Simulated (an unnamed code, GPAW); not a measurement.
# Work function of a 7-layer slab of Fe(110) at several levels

Wanted: work functions and dipole of a 7-layer slab of Fe(110), with the cost of each level.

Calculated with GPAW 26.7.0 and the unnamed code; unnamed-code plane waves; slab in vacuum with a dipole correction, relaxation, in the first sound run; inputs show where later runs differ.

### 1. Starting point

The cell holds 7 atoms: 7 Fe. Cell: a = 2.485 Å, b = 2.485 Å, c = 28.176 Å, α = 90.0°, β = 90.0°, γ = 70.5°. Vacuum lies along c.

### 2. Relaxation

Forces are removed first; all later runs use this geometry. The lowest 3 atoms are held at bulk positions and keep their forces.

File input.yaml:

```yaml
crystal:
  lattice:
    - [2.029396462, -1.435, 0.0]
    - [2.029396462, 1.435, 0.0]
    - [0.0, 0.0, 28.176378772]
  atoms:
    - { symbol: Fe, position: [0.0, 0.0, 0.2839257686], spin: 2.5 }
    - { symbol: Fe, position: [0.5, 0.5, 0.3559505124], spin: 2.5 }
    - { symbol: Fe, position: [0.0, 0.0, 0.4279752562], spin: 2.5 }
    - { symbol: Fe, position: [0.5, 0.5, 0.5], spin: 2.5 }
    - { symbol: Fe, position: [0.0, 0.0, 0.5720247438], spin: 2.5 }
    - { symbol: Fe, position: [0.5, 0.5, 0.6440494876], spin: 2.5 }
    - { symbol: Fe, position: [0.0, 0.0, 0.7160742314], spin: 2.5 }
magnetization:
  spin_polarized: true
kpoints:
  mp_grid: { grid: [13, 13, 1] }
hamiltonian:
  xc: pbe
scf:
  occupations: { method: fermi_dirac, width: 0.1 }
efield:
  axis: 3
  dipole_correction: true
  ramp_width: 0.05
relax:
  f_tol: 0.02
  max_steps: 60
  constraints: [{ sites: [0, 1, 2] }]
output:
  write_potential: true
  write_density: true
  volumetric_format: npy
```

Launch:

```console
> dft run input.yaml --threads 4 --pin off --max-ram 8192MiB --backend cpu --events-out ev --progress --plain --runs-dir out
```

Numbers of over 12 decimals in the logs are rounded to 6 here.

What it wrote:

```text
Engine: dft, aarch64-unknown-linux-gnu
Pseudopotentials: kind: paw
Pseudopotential: Fe, paw, valence charge 16, recommended cutoff 420 eV (normal), Fe.paw
Functional definition: PBE
  parameter kappa = 0.804
  parameter beta = 0.066725
  exchange = pbe_x(kappa = kappa, mu = beta*pi^2/3)
  correlation = pbe_c(beta = beta)
Crystal: 7 atoms, lattice volume = 164.110 Å³
Basis set: ecut = 420 eV, 3193 PW (Γ), exchange–correlation on 36×36×384 points (8 copies of the dense FFT grid, shifted against one another)
Bands: 78, of which v1, the nominal top of the filled ones, is band 56 counted from 1 (55 counted from 0)
Symmetry: 4 space group operations
k-points: 49 of 169
Non-local potential: Fe, projectors of the file, l = 0: 3, l = 1: 2, l = 2: 3, l = 3: 1
PAW form: soft (Blöchl's): semilocal exchange-correlation on the pseudo side does not see the compensation charge
PAW one-centre angular grid: Fe, 590 points (default); XC on 64 Gauss nodes
Initial density: superposition of atomic densities (neutral atoms: chi_scale 0, normalization atom)
Starting moments: Σ|m| = 17.5 μB on 7 of 7 sites
Initial wavefunctions: pseudopotential atomic-orbital guess
Functional: x = pbe(κ = 0.804, μ = 0.219515), c = pbe(β = 0.066725)
SCF iter   1: F=—  HF=-31360.698810 eV  |F-HF|=—  |Δ(HF+E_count)|=         —  Δρ=5.25e-2 (↑2.38e-2 ↓5.25e-2)  dr2=1.86e1  dr2_m=7.28e-1  M=16.581 μB ∫|m|=16.795 μB  β_m=1.00  ethr=3.10e-3  p=0.000 e·Å  D=3.05e-14 V/Å  ΔV_dip=-0.00 eV  dr2_dipole=1.18e-9  V_vac-E_F(+/−)=7.76/7.76 eV  ⟨swp⟩=8.8  Hψ=35157  notcnv=0  defer=164
Mixer restart at iter 1: flushing history
efield: sawtooth ramp at fractional position 0.9750 (placed from the atoms, in the widest stretch of the axis that holds none; the zero of the levels goes with the place), width 0.0500; the density the first Hamiltonian is built on has a dipole p = 0.000 e·Å; the dipole correction subtracts the counter field D = 3.05e-14 V/Å, which shifts the + side's vacuum level by -0.00 eV against the − side's; the planar-averaged density in the ramp window peaks in size at 2.7e-5 e/Å³
preconditioner: auto → LDOS  [metal: Δε(μ)=0.012 eV  Ē_g=6.867 eV  σ=0.100 eV  W_gap=0.03  n_scr=22 (ndim 8)  ℏωp=21.7 eV  f_vac=0.449  D(μ)=8.21/eV (n_scr^D=78)]
spin=Collinear: LDOS preconditioning applied to the charge; magnetization (m = ρ↑ − ρ↓) channel mixes plain (no charge-response kernel on spin).
SCF iter   2: F=—  HF=-31358.180749 eV  |F-HF|=—  |Δ(HF+E_count)|=    2.52e0  Δρ=1.45e-2 (↑1.45e-2 ↓1.06e-2)  dr2=1.84e0  dr2_m=1.32e-1  M=16.576 μB ∫|m|=17.167 μB  β_m=0.33  ethr=3.10e-3  p=-0.000 e·Å  D=-1.19e-5 V/Å  ΔV_dip=0.00 eV  dr2_dipole=5.05e-8  V_vac-E_F(+/−)=6.49/6.49 eV  ⟨swp⟩=3.2  Hψ=15163  notcnv=0  defer=469
density mixer auto → msr1: a metal under ldos (density of states about μ 2.93 of a free-electron gas's, 22 screened modes)
SCF iter   3: F=—  HF=-31359.835968 eV  |F-HF|=—  |Δ(HF+E_count)|=    1.66e0  Δρ=7.02e-3 (↑7.02e-3 ↓5.12e-3)  dr2=2.10e-1  dr2_m=3.06e-2  M=16.456 μB ∫|m|=17.166 μB  β_m=0.45  ethr=1.64e-3  p=-0.000 e·Å  D=-8.03e-6 V/Å  ΔV_dip=0.00 eV  dr2_dipole=5.76e-10  V_vac-E_F(+/−)=5.77/5.77 eV  ⟨swp⟩=2.8  Hψ=11166  notcnv=0  defer=462
SCF iter   4: F=—  HF=-31361.255559 eV  |F-HF|=—  |Δ(HF+E_count)|=         —  Δρ=8.44e-3 (↑8.44e-3 ↓5.20e-3)  dr2=7.03e-2  dr2_m=6.12e-2  M=16.622 μB ∫|m|=17.425 μB  β_m=0.45  ethr=1.87e-4  p=-0.000 e·Å  D=-8.47e-6 V/Å  ΔV_dip=0.00 eV  dr2_dipole=8.83e-11  V_vac-E_F(+/−)=5.10/5.10 eV  ⟨swp⟩=3.4  Hψ=17016  notcnv=0  defer=470
SCF iter   5: F=—  HF=-31361.532463 eV  |F-HF|=—  |Δ(HF+E_count)|=   2.77e-1  Δρ=5.22e-3 (↑5.22e-3 ↓3.23e-3)  dr2=2.72e-2  dr2_m=2.36e-2  M=16.653 μB ∫|m|=17.459 μB  β_m=0.72  ethr=6.28e-5  p=-0.000 e·Å  D=-6.16e-6 V/Å  ΔV_dip=0.00 eV  dr2_dipole=2.15e-9  V_vac-E_F(+/−)=4.95/4.95 eV  ⟨swp⟩=2.3  Hψ=12551  notcnv=0  defer=481
SCF iter   6: F=—  HF=-31361.646530 eV  |F-HF|=—  |Δ(HF+E_count)|=   1.14e-1  Δρ=1.44e-3 (↑1.44e-3 ↓7.17e-4)  dr2=9.04e-3  dr2_m=1.14e-3  M=16.734 μB ∫|m|=17.544 μB  β_m=0.74  ethr=2.42e-5  p=-0.000 e·Å  D=-1.18e-6 V/Å  ΔV_dip=0.00 eV  dr2_dipole=1.36e-8  V_vac-E_F(+/−)=4.80/4.80 eV  ⟨swp⟩=3.0  Hψ=16345  notcnv=0  defer=470
SCF iter   7: F=—  HF=-31361.645784 eV  |F-HF|=—  |Δ(HF+E_count)|=   7.46e-4  Δρ=1.02e-3 (↑1.02e-3 ↓3.88e-4)  dr2=2.88e-3  dr2_m=2.10e-4  M=16.714 μB ∫|m|=17.533 μB  β_m=0.62  ethr=8.07e-6  p=-0.000 e·Å  D=-1.18e-6 V/Å  ΔV_dip=0.00 eV  dr2_dipole=3.00e-8  V_vac-E_F(+/−)=4.75/4.75 eV  ⟨swp⟩=2.2  Hψ=12253  notcnv=0  defer=468
SCF iter   8: F=—  HF=-31361.645530 eV  |F-HF|=—  |Δ(HF+E_count)|=   2.54e-4  Δρ=2.21e-4 (↑2.21e-4 ↓1.60e-4)  dr2=9.06e-5  dr2_m=2.60e-5  M=16.715 μB ∫|m|=17.536 μB  β_m=0.60  ethr=2.57e-6  p=-0.000 e·Å  D=-1.60e-7 V/Å  ΔV_dip=0.00 eV  dr2_dipole=2.79e-10  V_vac-E_F(+/−)=4.74/4.74 eV  ⟨swp⟩=2.4  Hψ=12360  notcnv=0  defer=468
SCF iter   9: F=—  HF=-31361.645710 eV  |F-HF|=—  |Δ(HF+E_count)|=   1.80e-4  Δρ=1.33e-4 (↑1.33e-4 ↓6.41e-5)  dr2=2.71e-5  dr2_m=1.07e-5  M=16.717 μB ∫|m|=17.537 μB  β_m=0.65  ethr=8.09e-8  p=-0.000 e·Å  D=-6.20e-7 V/Å  ΔV_dip=0.00 eV  dr2_dipole=1.16e-10  V_vac-E_F(+/−)=4.74/4.74 eV  ⟨swp⟩=3.3  Hψ=15178  notcnv=0  defer=467
SCF iter  10: F=—  HF=-31361.645719 eV  |F-HF|=—  |Δ(HF+E_count)|=   8.38e-6  Δρ=6.81e-5 (↑6.81e-5 ↓4.24e-5)  dr2=1.32e-5  dr2_m=1.33e-6  M=16.717 μB ∫|m|=17.537 μB  β_m=0.63  ethr=2.42e-8  p=0.000 e·Å  D=4.57e-9 V/Å  ΔV_dip=-0.00 eV  dr2_dipole=6.90e-9  V_vac-E_F(+/−)=4.74/4.74 eV  ⟨swp⟩=2.2  Hψ=11116  notcnv=0  defer=468
SCF iter  11: F=—  HF=-31361.645722 eV  |F-HF|=—  |Δ(HF+E_count)|=   3.50e-6  Δρ=2.95e-5 (↑2.95e-5 ↓1.77e-5)  dr2=1.45e-6  dr2_m=4.88e-7  M=16.718 μB ∫|m|=17.538 μB  β_m=0.61  ethr=1.18e-8  p=-0.000 e·Å  D=-2.46e-7 V/Å  ΔV_dip=0.00 eV  dr2_dipole=1.90e-11  V_vac-E_F(+/−)=4.74/4.74 eV  ⟨swp⟩=2.1  Hψ=10757  notcnv=0  defer=466
SCF iter  12: F=-31361.645721 eV  HF=-31361.645723 eV  |F-HF|=1.83e-6  |Δ(HF+E_count)|=   7.43e-7  Δρ=1.37e-5 (↑1.04e-5 ↓1.37e-5)  dr2=2.04e-6  dr2_m=1.51e-8  M=16.718 μB ∫|m|=17.538 μB  ethr=1.30e-9  p=-0.000 e·Å  D=-6.50e-8 V/Å  ΔV_dip=0.00 eV  dr2_dipole=3.69e-9  V_vac-E_F(+/−)=4.74/4.74 eV  ⟨swp⟩=9.0  Hψ=57060  notcnv=0
SCF 1 converged in 12 iterations: F = -31361.645721 eV  dr2 = 2.04e-6
  greatest PAW one-centre occupation: 1.002 electrons in one spin orbital (limit 2), on the Fe atom at site 6 (counted from 0), in its partial waves of l = 1
[...]
SCF iter   8: F=—  HF=-31361.673922 eV  |F-HF|=—  |Δ(HF+E_count)|=   2.26e-6  Δρ=2.37e-5 (↑2.37e-5 ↓2.19e-5)  dr2=6.43e-6  dr2_m=5.26e-7  M=16.458 μB ∫|m|=17.242 μB  β_m=0.62  ethr=9.60e-9  p=0.001 e·Å  D=9.63e-4 V/Å  ΔV_dip=-0.03 eV  dr2_dipole=5.54e-6  V_vac-E_F(+/−)=4.71/4.74 eV  ⟨swp⟩=2.5  Hψ=12290  notcnv=0  defer=470
SCF iter   9: F=—  HF=-31361.673924 eV  |F-HF|=—  |Δ(HF+E_count)|=   1.92e-6  Δρ=3.22e-5 (↑3.22e-5 ↓1.20e-5)  dr2=2.69e-6  dr2_m=3.15e-7  M=16.457 μB ∫|m|=17.241 μB  β_m=0.53  ethr=5.74e-9  p=0.001 e·Å  D=7.63e-4 V/Å  ΔV_dip=-0.02 eV  dr2_dipole=7.52e-7  V_vac-E_F(+/−)=4.72/4.74 eV  ⟨swp⟩=2.0  Hψ=10577  notcnv=0  defer=470
SCF iter  10: F=—  HF=-31361.673924 eV  |F-HF|=—  |Δ(HF+E_count)|=   1.82e-7  Δρ=1.19e-5 (↑1.19e-5 ↓6.22e-6)  dr2=1.54e-6  dr2_m=3.11e-8  M=16.457 μB ∫|m|=17.241 μB  β_m=0.57  ethr=2.40e-9  p=0.001 e·Å  D=6.59e-4 V/Å  ΔV_dip=-0.02 eV  dr2_dipole=4.43e-8  V_vac-E_F(+/−)=4.72/4.74 eV  ⟨swp⟩=2.5  Hψ=11943  notcnv=0  defer=470
SCF iter  11: F=-31361.673923 eV  HF=-31361.673924 eV  |F-HF|=6.89e-7  |Δ(HF+E_count)|=   4.22e-8  Δρ=6.41e-6 (↑6.41e-6 ↓4.50e-6)  dr2=5.14e-7  dr2_m=3.08e-9  M=16.457 μB ∫|m|=17.241 μB  ethr=1.24e-9  p=0.001 e·Å  D=6.19e-4 V/Å  ΔV_dip=-0.02 eV  dr2_dipole=2.05e-7  V_vac-E_F(+/−)=4.72/4.74 eV  ⟨swp⟩=10.6  Hψ=49821  notcnv=0
SCF 3 converged in 11 iterations: F = -31361.673923 eV  dr2 = 5.14e-7
relax step   3: F+E_penalty+E_count = -31361.67392299 eV  Δ(F+E_penalty+E_count) = -8.598e-3 eV  max|allowed force component| = 1.224e-2 eV/Å  Δτ_max = 0.1258 Å  (11 SCF iters, dr2 threshold 1.39e-6 eV, accepted)
iter 1 solved again at ethr=6.18e-11 eV; its pass at ethr=3.10e-3 eV (dr2=6.92e-8 eV) is discarded
SCF iter   1: F=—  HF=-31361.673924 eV  |F-HF|=—  |Δ(HF+E_count)|=         —  Δρ=5.10e-6 (↑5.10e-6 ↓2.77e-6)  dr2=6.92e-8  dr2_m=1.65e-8  M=16.457 μB ∫|m|=17.241 μB  β_m=1.00  ethr=6.18e-11  p=0.001 e·Å  D=6.19e-4 V/Å  ΔV_dip=-0.02 eV  dr2_dipole=1.11e-8  V_vac-E_F(+/−)=4.72/4.74 eV  ⟨swp⟩=1.1  Hψ=18575  notcnv=0  defer=468
efield: sawtooth ramp at fractional position 0.9750 (handed on by an earlier solve), width 0.0500; the density the first Hamiltonian is built on has a dipole p = 0.001 e·Å; the dipole correction subtracts the counter field D = 6.19e-4 V/Å, which shifts the + side's vacuum level by -0.02 eV against the − side's; the planar-averaged density in the ramp window peaks in size at 2.1e-5 e/Å³
preconditioner: auto → LDOS  [metal: Δε(μ)=0.004 eV  Ē_g=6.597 eV  σ=0.100 eV  W_gap=0.01  n_scr=14 (ndim 8)  ℏωp=21.7 eV  f_vac=0.465  D(μ)=7.79/eV (n_scr^D=70)]
spin=Collinear: LDOS preconditioning applied to the charge; magnetization (m = ρ↑ − ρ↓) channel mixes plain (no charge-response kernel on spin).
SCF iter   2: F=—  HF=-31361.673924 eV  |F-HF|=—  |Δ(HF+E_count)|=   4.47e-9  Δρ=3.20e-6 (↑1.76e-6 ↓3.20e-6)  dr2=1.65e-7  dr2_m=3.43e-9  M=16.457 μB ∫|m|=17.241 μB  β_m=0.32  ethr=6.17e-11  p=0.001 e·Å  D=6.16e-4 V/Å  ΔV_dip=-0.02 eV  dr2_dipole=5.08e-8  V_vac-E_F(+/−)=4.72/4.74 eV  ⟨swp⟩=2.1  Hψ=10828  notcnv=0  defer=468
density mixer auto → msr1: a metal under ldos (density of states about μ 2.78 of a free-electron gas's, 22 screened modes)
SCF iter   3: F=-31361.673924 eV  HF=-31361.673924 eV  |F-HF|=1.03e-7  |Δ(HF+E_count)|=   3.89e-9  Δρ=2.20e-6 (↑1.31e-6 ↓2.20e-6)  dr2=8.72e-8  dr2_m=1.65e-9  M=16.457 μB ∫|m|=17.241 μB  ethr=6.17e-11  p=0.001 e·Å  D=6.11e-4 V/Å  ΔV_dip=-0.02 eV  dr2_dipole=2.86e-8  V_vac-E_F(+/−)=4.72/4.74 eV  ⟨swp⟩=7.5  Hψ=42316  notcnv=0
SCF 4 converged in 3 iterations: F = -31361.673924 eV  dr2 = 8.72e-8
relax step   4: F+E_penalty+E_count = -31361.67392357 eV  Δ(F+E_penalty+E_count) = -5.819e-7 eV  max|allowed force component| = 1.213e-2 eV/Å  Δτ_max = 0.0000 Å  (3 SCF iters, accepted)
NSCF: frozen V_eff on 49 k-points
the band table was solved once a step of the walk had ended and its energy, with any forces and stress, was formed, with the checks that follow a solve (41375 applications of the Hamiltonian). They found nothing against the state; the energy, forces and stress were not computed again (output.eigenvalues in the input reference)
WARN: The output density's exchange-correlation potential varies sharply where the density is thin. Do not read a vacuum level from v_tot or v_xc, or from such a field of the output density. On a cell that repeats whose density bears no net charge and no dipole along the vacuum's axis use v_es (v_loc + v_h of the components); under efield.dipole_correction with no amplitude use v_es + v_field, which holds any externa [...]
SCF converged after 3 iterations
Magnetization: 16.4569 μB (64.2284 up, 47.7716 down)
Absolute magnetization: 17.2416 μB (∫|ρ↑−ρ↓|, with the PAW one-centre terms)
Spin contamination: 0.3012 ħ² per cell (⟨S²⟩ above its minimum at these occupations)
Per-site moments (μB) at R_I (Å): [(2.649202, 1.025266), (2.399854, 1.025266), (2.250410, 1.005963), (2.177453, 1.004248), (2.205165, 1.004248), (2.324018, 1.005535), (2.604714, 1.005535)]
Free energy (F): -31361.673924 eV
Harris-Foulkes:  -31361.673924 eV  (|F-HF|=1.03e-7)
Internal energy: -31361.419107 eV  (E = F + TS)
E sigma→0 (E₀):  -31361.546516 eV
Entropy (-TS):   -0.254816 eV (-36.402 meV/atom)
Fermi energy:    6.670707 eV
Dipole field:    D = 0.000360 V/Å  (p = 0.000327 e·Å, saw-weighted, corrected)
Work function:   Φ+ = 4.7259 eV   Φ− = 4.7360 eV
Levels:          The Fermi level and band energies are counted from a zero that moves with the ramp; work functions are not
--- Per-component energies (eV) ---
  E_band       = -2802.617568
  E_kinetic    = 2445.263828
  E_local      = -252079.354005  (includes V_loc(G=0)·N_el)
  E_nonlocal   = 1539.407284
  E_hartree    = 124224.914316
  E_xc         = -820.127993
  E_vxc        = -1055.657435  (∫ρ·V_xc dr)
  E_paw        = -9570.274005  (= ΣΔE_a)
  E_vpaw       = -2102.235611  (= ΣTr[D̂ρ^β])
  E_aug_tail   = 0.005445  (compensation charges beyond the density's cutoff)
  E_efield     = 0.000000  (sawtooth field / dipole correction)
  E_vefield    = 0.003247  (∫n·V_field dr)
  E_ewald      = 102898.746022
  E_smearing   = -0.254816  (= −TS)
  E_closure    = -0.000000  (closes the sum)
  Σ components = -31361.673924   (vs F -31361.673924, Δ=0.00e0)
--- Forces (eV/Å), atoms counted from 1 ---
  atom   1  Fe     0.00000000     0.00000000     0.25741720
  atom   2  Fe     0.00000000     0.00000000    -0.06560666
  atom   3  Fe     0.00000000     0.00000000    -0.20543116
  atom   4  Fe     0.00000000     0.00000000    -0.01065282
  atom   5  Fe     0.00000000     0.00000000     0.01212788
  atom   6  Fe     0.00000000     0.00000000     0.00348865
  atom   7  Fe     0.00000000     0.00000000     0.00872406
  max |Σ_I F_I| component: 6.72e-5 eV/Å
--- Band table (eV; the first three rows and the last of 98) ---
  k-point 0 ↑: bands = [... 52 lower, 5.3982, 5.4250, 5.4866, 5.5097, 5.5153, 5.5166, 5.5628, 5.5679, ... 18 higher]
  k-point 1 ↑: bands = [... 52 lower, 5.3211, 5.3516, 5.3914, 5.4055, 5.4384, 5.5094, 5.5282, 5.5722, ... 18 higher]
  k-point 2 ↑: bands = [... 52 lower, 5.2576, 5.2892, 5.3559, 5.3582, 5.4096, 5.4729, 5.4929, 5.5656, ... 18 higher]
  k-point 48 ↓: bands = [... 52 lower, 8.2465, 8.4544, 8.4913, 8.7968, 8.8424, 8.8708, 8.9064, 8.9856, ... 18 higher]
--- Relaxed structure (4 steps of the walk, 4 accepted, 0 SCFs on fresh bases) ---
  F+E_penalty+E_count = -31361.67392357 eV   max|allowed force component| = 1.213e-2 eV/Å
  atoms:
    - { symbol: Fe, position: [0.0, 0.0, 0.283926] }
    - { symbol: Fe, position: [0.5, 0.5, 0.355951] }
    - { symbol: Fe, position: [0.0, 0.0, 0.427975] }
    - { symbol: Fe, position: [0.5, 0.5, 0.497956] }
    - { symbol: Fe, position: [0.0, 0.0, 0.567754] }
    - { symbol: Fe, position: [0.5, 0.5, 0.638261] }
    - { symbol: Fe, position: [0.0, 0.0, 0.708196] }
```

Elapsed: 3.2 min, on 4 threads of Arm Neoverse V1, shared host; peak memory 1.2 GiB.

Relaxation path:

| step | energy less that of the first step (eV) | largest force component (eV/Å) |
| --- | --- | --- |
| 1 | 0.0000 | 0.2586 |
| 2 | -0.0196 | 0.1489 |
| 3 | -0.0282 | 0.0122 |
| 4 | -0.0282 | 0.0121 |

The run keeps the 4 symmetry operations that it works with, so distortions that break them were not tested.

The atoms that moved most (Å):

| atom | dx | dy | dz | length |
| --- | --- | --- | --- | --- |
| Fe7 | 0.000 | 0.000 | -0.222 | 0.222 |
| Fe6 | 0.000 | 0.000 | -0.163 | 0.163 |
| Fe5 | 0.000 | 0.000 | -0.120 | 0.120 |
| Fe4 | 0.000 | 0.000 | -0.058 | 0.058 |

This step gave:

```
free energy             : -31361.6739 eV
smearing term TS        : 0.2548 eV
magnetization           : 16.46 μB
absolute magnetization  : 17.24 μB
site moments            : 2.649, 2.400, 2.250, 2.177, 2.205, 2.324, 2.605 μB
symmetry operations     : 4
upper work function     : 4.726 eV
lower work function     : 4.736 eV
dipole along the normal : 3.27e-4 e·Å
dipole field            : 3.60e-4 V/Å
vacuum level above      : 11.40 eV
vacuum level below      : 11.41 eV
```

The electrostatic potential energy of an electron (with the applied field's), less the Fermi level, planar mean oscillates, so the rows of the table below give means over windows of 2.05 Å about each position, cut where the curve ends. Its maxima inside the range that stand out by 2 % of the span (Å: eV): 9.0: -1.00, 11.0: -0.838, 13.1: -1.31, 15.0: -1.45, 17.0: -1.24, 18.9: -1.47. Its minima: 7.9: -17.5, 10.0: -17.6, 12.0: -17.6, 14.1: -17.5, 16.0: -17.6, 18.1: -17.5, 20.0: -17.7.

The electrostatic potential energy of an electron (with the applied field's), less the Fermi level, planar mean by z; means over each step:

z (Å), electrostatic potential energy of an electron (with the applied field's), less the Fermi level, planar mean (eV) and a bar from the least value:
```
     1.02        4.7 ##############################
     3.07        4.7 ##############################
     5.12        4.6 ##############################
     7.17       -5.0 ##########
     9.22       -9.6 #
    11.28       -9.5 #
    13.32      -10.0 
    15.37      -10.0 
    17.42       -9.8 
    19.47       -9.9 
    21.52        2.1 #########################
    23.57        4.7 ##############################
    25.62        4.7 ##############################
    27.67        4.7 ##############################
```

The valence density, planar mean (density) oscillates, so the rows of the table below give means over windows of 1.98 Å about each position, cut where the curve ends. Its maxima inside the range that stand out by 2 % of the span (Å: e/Å³): 8.1: 3.22, 10.0: 3.26, 12.0: 3.29, 14.1: 3.24, 16.0: 3.31, 18.1: 3.22, 20.0: 3.31. Its minima: 9.0: 0.300, 11.0: 0.298, 13.1: 0.320, 15.0: 0.324, 17.0: 0.314, 18.9: 0.320.

Valence density, planar mean against z; means over each step:

| z (Å) | density (e/Å³) | rho spin (e/Å³) |
| --- | --- | --- |
| 2.97 | 1.5e-5 | -2.0e-6 |
| 4.95 | 0.00210 | 4.6e-5 |
| 6.93 | 0.562 | 0.101 |
| 8.91 | 1.32 | 0.202 |
| 10.89 | 1.31 | 0.188 |
| 12.87 | 1.40 | 0.191 |
| 14.85 | 1.40 | 0.187 |
| 16.83 | 1.38 | 0.190 |
| 18.81 | 1.40 | 0.206 |
| 20.79 | 0.930 | 0.162 |
| 22.77 | 0.00372 | 1.8e-4 |
| 24.75 | 2.7e-5 | -2.9e-6 |

Site moment by atom:

| atom | site moment (μB) |
| --- | --- |
| Fe1 | 2.65 |
| Fe2 | 2.40 |
| Fe3 | 2.25 |
| Fe4 | 2.18 |
| Fe5 | 2.21 |
| Fe6 | 2.32 |
| Fe7 | 2.60 |

The relaxation lowered the energy of the cell by 0.0282 eV.

[end of part 1 of 3]

[Logs are printed without paths, hosts, clocks, repeated set-up lines and the standing remarks that a program may print on its own settings, such as how far it seeks lower states.]

[Hosts, paths, dates, database ids (printed as entryN), source tags and the programs' standing remarks are cut or masked in the printed files.]
